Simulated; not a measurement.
# C3N4 (graphitic carbon nitride, triazine, flat): the gap up the ladder of methods, part 2 of 2

Which level of theory is worth its cost for the gap of C3N4 (graphitic carbon nitride, triazine, flat)?

Density functionals, hybrids and G0W0, plane waves, PAW. Known limits of the many-body steps: not at the basis limit; coarse mesh for a sheet.

So far. Step 4 (HSE06 on the 3×3×1 mesh): The gap stands +1.60 eV against PBE. Step 5 (PBE0 on the 3×3×1 mesh): The gap stands +2.37 eV against PBE.

In doubt: masses and optical values from hybrid runs of this build are listed as unsure (step 7), which bears on the screening that GW takes from such a start.

## Step 6: G0W0@PBE, 3×3×1 mesh, 546 empty bands, screening to 65 eV, PAW set soft_1 files

G0W0 replaces the xc potential by the self-energy, built once from these orbitals. Only a window of levels is corrected, while the sums run over the empty bands that the input names. This step takes PAW set soft_1 files.

This step: G0W0 on PBE, plane waves, PAW; PAW set soft_1.

Contents of input.yaml:

```yaml
crystal:
  lattice:
    - [4.7816677628, 0.0, 0.0]
    - [-2.3908338814, 4.141045755, 0.0]
    - [0.0, 0.0, 23.2]
  atoms:
    - { symbol: C, position: [0.1865246384, 0.8432623192, 0.5] }
    - { symbol: C, position: [0.6567376808, 0.3134753616, 0.5] }
    - { symbol: C, position: [0.6567376808, 0.8432623192, 0.5] }
    - { symbol: "N", position: [0.3368037031, 0.1631962969, 0.5] }
    - { symbol: "N", position: [0.3368037031, 0.6736074062, 0.5] }
    - { symbol: "N", position: [0.8263925938, 0.1631962969, 0.5] }
    - { symbol: "N", position: [0.8333333333, 0.6666666667, 0.5] }
  periodic: [true, true, false]
kpoints:
  mp_grid: { grid: [3, 3, 1] }
hamiltonian:
  xc: pbe
  pseudopotentials: { kind: paw, paw: { folder: soft_1 } }
scf:
  occupations: { method: fixed }
  convergence: { dr2_threshold: 1.0e-10 }
gw:
  n_empty_bands: 546
  ecut_chi: 65.0
  qp_bands: [v2, c2]
  qp_kpoints: band_edges
  screening: { model: contour_deformation }
```

The run is started by

```
dft run input.yaml --threads 4 --pin off --max-ram 17510MiB --backend cpu --events-out ev --progress --plain --runs-dir out
```

Numbers of over 12 decimals in the logs are rounded to 6 here.

What it wrote:

```text
[...]
Crystal: 7 atoms, lattice volume = 459.386 Å³
Basis set: ecut = 420 eV, 8879 PW (Γ)
Bands: 23, of which v1, the nominal top of the filled ones, is band 16 counted from 1 (15 counted from 0)
Symmetry: 12 space group operations
[...]
k-points: 3 of 9 (time reversal used)
[...]
1    18     -1.3325   -10.3459    -3.7964   -15.9934  0.7597     0.6492     0.5186  root ?
     2    15     -6.2090   -20.1413     2.0665   -17.5010  0.7584    -6.7887    -6.7827  root
     2    16     -5.5850   -23.7963     4.2766   -18.6326  0.7344    -6.4984    -6.4721  root
     2    17     -2.4985   -10.3651    -3.3549   -15.5509  0.7746    -0.5803    -0.6677  root
     2    18      0.0330   -10.7222    -4.6638   -17.2087  0.7144     2.1096     1.8557  root ?
[key lines of the parts left out:]
SCF converged after 11 iterations
Free energy (F): -2286.259150 eV
Fermi energy:    -4.516363 eV
```

It took 1.8 min on 4 threads of Arm Neoverse V1, shared host; peak memory 4.6 GiB.

This step gave:

```
bands summed                                 : 562
plane waves in the screening matrix          : 553
G0W0 gap on the mesh                         : 4.208 eV
k of the valence top                         : 0, 0, 0
k of the conduction bottom                   : 0, 0, 0
starting gap on the mesh                     : 1.638 eV
least direct G0W0 gap on the computed points : 4.208 eV
```

The gap on the mesh goes from 1.64 eV to 4.21 eV, a correction of +2.57 eV. Between the two edge states, bare exchange in place of the xc potential would open the gap by 9.79 eV, and correlation takes back 7.22 eV.

## Step 7: G0W0@HSE06, 3×3×1 mesh, 254 empty bands, screening to 39 eV, PAW set soft_1 files

The same correction from a different start measures what one shot leaves open. Bands and cutoff are not those of the step before, so part of the change comes from them.

This step: G0W0 on HSE06, plane waves, PAW; PAW set soft_1.

Changes to input.yaml since step 6:

```diff
@@ -17,3 +17,3 @@
 hamiltonian:
-  xc: pbe
+  xc: hse06
   pseudopotentials: { kind: paw, paw: { folder: soft_1 } }
@@ -21,6 +21,5 @@
   occupations: { method: fixed }
-  convergence: { dr2_threshold: 1.0e-10 }
 gw:
-  n_empty_bands: 546
-  ecut_chi: 65.0
+  n_empty_bands: 254
+  ecut_chi: 39.0
   qp_bands: [v2, c2]
```

What it wrote:

```text
[...]
Crystal: 7 atoms, lattice volume = 459.386 Å³
Basis set: ecut = 420 eV, 8879 PW (Γ)
Bands: 23, of which v1, the nominal top of the filled ones, is band 16 counted from 1 (15 counted from 0)
Symmetry: 12 space group operations
[...]
k-points: 3 of 9 (time reversal used)
[...]
1    17     -1.8044   -10.4574    -2.7110   -15.1581  0.8216     0.2515     0.1852  root
     1    18     -0.7484    -9.9423    -2.9746   -14.8563  0.8150     1.2675     1.1909  root
     2    15     -6.8871   -20.1399     2.0647   -17.9867  0.8150    -6.9756    -6.9755  root
     2    16     -6.8305   -23.9239     3.8430   -19.8892  0.7867    -7.0228    -7.0222  root
     2    17     -2.0106   -10.0118    -2.6584   -14.6377  0.8255     0.0164    -0.0432  root
     2    18      0.8039   -10.4080    -3.5687   -15.9171  0.7847     2.8967     2.7442  root ?
[key lines of the parts left out:]
Free energy (F): -2285.567537 eV
Fermi energy:    -5.685202 eV
```

Run time: 2.6 min. Hardware: 4 threads; peak memory 2.2 GiB.

Numbers from this step:

| Property | Result |
| --- | --- |
| bands summed | 270 |
| plane waves in the screening matrix | 269 |
| G0W0 gap on the mesh | 5.247 eV |
| k of the valence top | 0, 0, 0 |
| k of the conduction bottom | 0, 0, 0 |
| starting gap on the mesh | 3.239 eV |
| least direct G0W0 gap on the computed points | 5.247 eV |

Against the run with 3×3×1 mesh, 546 empty bands, screening to 65 eV, PAW set soft_1 files on PBE, the gap moves by +1.04 eV, while the start moved by +1.60 eV.

## Step 8: Gap and cost by level

Times are wall times on 4 threads of Arm Neoverse V1, shared host, good to a factor of about two. G0W0 rows are gaps on the mesh, lowered by the amount that the mesh misses the start's edges, a rough step that assumes the same correction there, and left as they are where G0W0 moved an edge. Each GW time includes its own self-consistent start, and the row with a band path holds that path's cost.

```
     level   mesh  empty bands, cutoff  gap (eV)  least direct gap (eV)     time
       PBE  6×6×1                    -      1.64                   1.64      6 s
    r2SCAN  6×6×1                    -      2.05                   2.05    9.1 s
     HSE06  3×3×1                    -      3.24                   3.24     42 s
      PBE0  3×3×1                    -      4.01                   4.01     39 s
  G0W0@PBE  3×3×1           546, 65 eV      4.21                      -  1.8 min
G0W0@HSE06  3×3×1           254, 39 eV      5.25                      -  2.6 min
```

## Step 9: Results

* PBE: 1.64 eV
* r2SCAN: 2.05 eV
* HSE06: 3.24 eV
* PBE0: 4.01 eV
* G0W0@PBE: 4.21 eV (562 bands)
* G0W0@HSE06: 5.25 eV (270 bands)
* how G0W0 is read: gap on the mesh, lowered by the amount that the mesh misses the start's edges, a rough step that assumes the same correction there
* known limits: not at the basis limit; coarse mesh for a sheet

The lowest rung within 0.25 eV of G0W0@PBE is PBE0 (4.01 eV), though that yardstick moves with the start of G0W0. Of the functionals, PBE0 lies nearest G0W0@PBE (−0.20 eV), at 0.36 times its time. The G0W0 values span 1.04 eV over their starting points, which themselves span 1.60 eV; the highest and lowest are at different counts of bands, so the spread is not like for like. PBE0 lies 0.77 eV above HSE06, from the long-range exchange that HSE06 screens away. The G0W0 rows differ in bands and cutoff, so their differences hold a basis part of either sign. Bands and cutoff are finite, so the gap is not at the basis limit. The miss can reach some tenths of an eV and take either sign; the mesh is an error of its own. Mesh or cutoff lie under what a gap needs, so these runs test behaviour and cost; their gaps are not to be quoted. The mesh in the plane is coarse for a sheet; gap and any exciton binding can still move on denser ones.

[Paths, hosts, dates, memory and timing lines, banners, echoed tables and standing remarks are left out of the program output.]

[Logs are printed without paths, hosts, clocks, repeated set-up lines and the standing remarks that a program may print on its own settings, such as how far it seeks lower states.]

[Runs of the session that timed out or met a known fault of the program may be left out.]

[Cells called generated may have been cut or substituted from an entry of the Crystallography Open Database or the Materials Project.]

[Hosts, paths, dates, database ids (printed as entryN), source tags and the programs' standing remarks are cut or masked in the printed files.]
